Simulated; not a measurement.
Computed results, one entry a study.

```
! title: Tc of Rh-Ir-Ir-Ir-Rh stack of (111) layers from its phonons
! method: DFT LDA, scalar-relativistic, plane waves, PAW; PAW set soft_1
! program: unnamed code
! settings of one run: cutoff 420 eV, 9×9×1 k-mesh, Methfessel-Paxton occupations, smearing width 0.2 eV, 18×18×1 scattering mesh, 3×3×1 q-mesh, PAW set soft 1
! cost: 8 runs, 35 min in all on 4 threads of Arm Neoverse V2, shared host (the runs of this entry)
! notes: Values taken over the cell’s volume include its vacuum. The program’s warnings: symmetry narrowed by fft grid. No spin–orbit coupling, which matters for Ir. The structure is a hand-built model. By the run’s own test λ is not converged in the fine mesh: it moves by 9 % between the two finest. The run’s transport test calls it not converged in the mesh. These meshes are coarse. μ* is a typed number, phonons are harmonic, and spin fluctuations are left out; at μ* = 0.13 McMillan’s formula turns 1 % in λ into about 6.5 % in Tc.
! meshes: q 3×3×1, k 9×9×1, scattering 18×18×1
! coupling constant λ: 0.436
! log mean phonon energy ħω_log: 18.6 meV
! Allen–Dynes Tc at μ* = 0.1: 1.45 K
! Allen–Dynes Tc at μ* = 0.13: 0.732 K
! anisotropic Eliashberg Tc at μ* = 0.1: 1.96 K
! anisotropic Eliashberg Tc at μ* = 0.13: 1.1 K
CELL_PARAMETERS angstrom
2.66249 0.00000 0.00000
-1.33125 2.30579 0.00000
0.00000 0.00000 41.53620
ATOMIC_POSITIONS crystal
Rh 0.00000 0.00000 0.13450
Ir 0.33333 0.66667 0.18611
Ir 0.66667 0.33333 0.23917
Ir 0.00000 0.00000 0.29222
Rh 0.33333 0.66667 0.34383
```

[Logs are printed without paths, hosts, clocks, repeated set-up lines and the standing remarks that a program may print on its own settings, such as how far it seeks lower states.]

[Hosts, paths, dates, database ids (printed as entryN), source tags and the programs' standing remarks are cut or masked in the printed files.]
